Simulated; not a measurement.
Records of electronic-structure calculations.

```
! title: Ti2CF2 monolayer: from the cell to its phonons
! method: DFT PBEsol, scalar-relativistic, plane waves, PAW
! program: unnamed code
! settings of one run: cutoff 420 eV, 20×20×1 k-mesh, 4×4×1 q-mesh, Methfessel-Paxton occupations, smearing width 0.15 eV
! cost: 5 runs, 14 min in all on 8 threads of Arm Neoverse V2, shared host (the runs of this entry)
! notes: This run has no spin polarisation, although Ti can carry a moment. Values taken over the cell’s volume include its vacuum. The program’s warnings: symmetry narrowed by fft grid and vibrations at or below zero. With no gap, or one that is small against the smearing, the frequencies hang on the k mesh and the smearing, most of all near Kohn anomalies. In a sheet or slab the interpolated bending branch near Γ is rough, since the rotational sum rule isn’t imposed. The starting cell was built on a prototype and not taken from a measurement. These are harmonic frequencies at zero temperature: [rest of the remark cut]
! space group after relaxation (within 0.01 Å): P-3m1
! area per atom: 1.58 Å²
! electronic character: no gap on this mesh
! highest optical mode at the zone centre (no LO-TO term): 705 cm⁻¹
! lowest optical zone-centre mode: 201 cm⁻¹
! lowest mode on the q mesh (acoustic modes at Γ apart): 116 cm⁻¹
! highest frequency on the path or at a solved wavevector: 707 cm⁻¹
! zero-point energy per atom: 67 meV
! heat capacity at 300 K: 19.2 J/(mol atoms K)
! vibrational entropy at 300 K: 17.6 J/(mol atoms K)
! imaginary modes on the 4×4×1 q mesh: none
CELL_PARAMETERS angstrom
3.01694 0.00000 0.00000
-1.50847 2.61275 0.00000
0.00000 0.00000 33.20000
ATOMIC_POSITIONS crystal
C 0.00000 0.00000 0.30120
Ti 0.33333 0.66667 0.33530
Ti 0.66667 0.33333 0.26711
F 0.66667 0.33333 0.37257
F 0.33333 0.66667 0.22984
```

[Logs are printed without paths, hosts, clocks, repeated set-up lines and the standing remarks that a program may print on its own settings, such as how far it seeks lower states.]

[Hosts, paths, dates, database ids (printed as entryN), source tags and the programs' standing remarks are cut or masked in the printed files.]
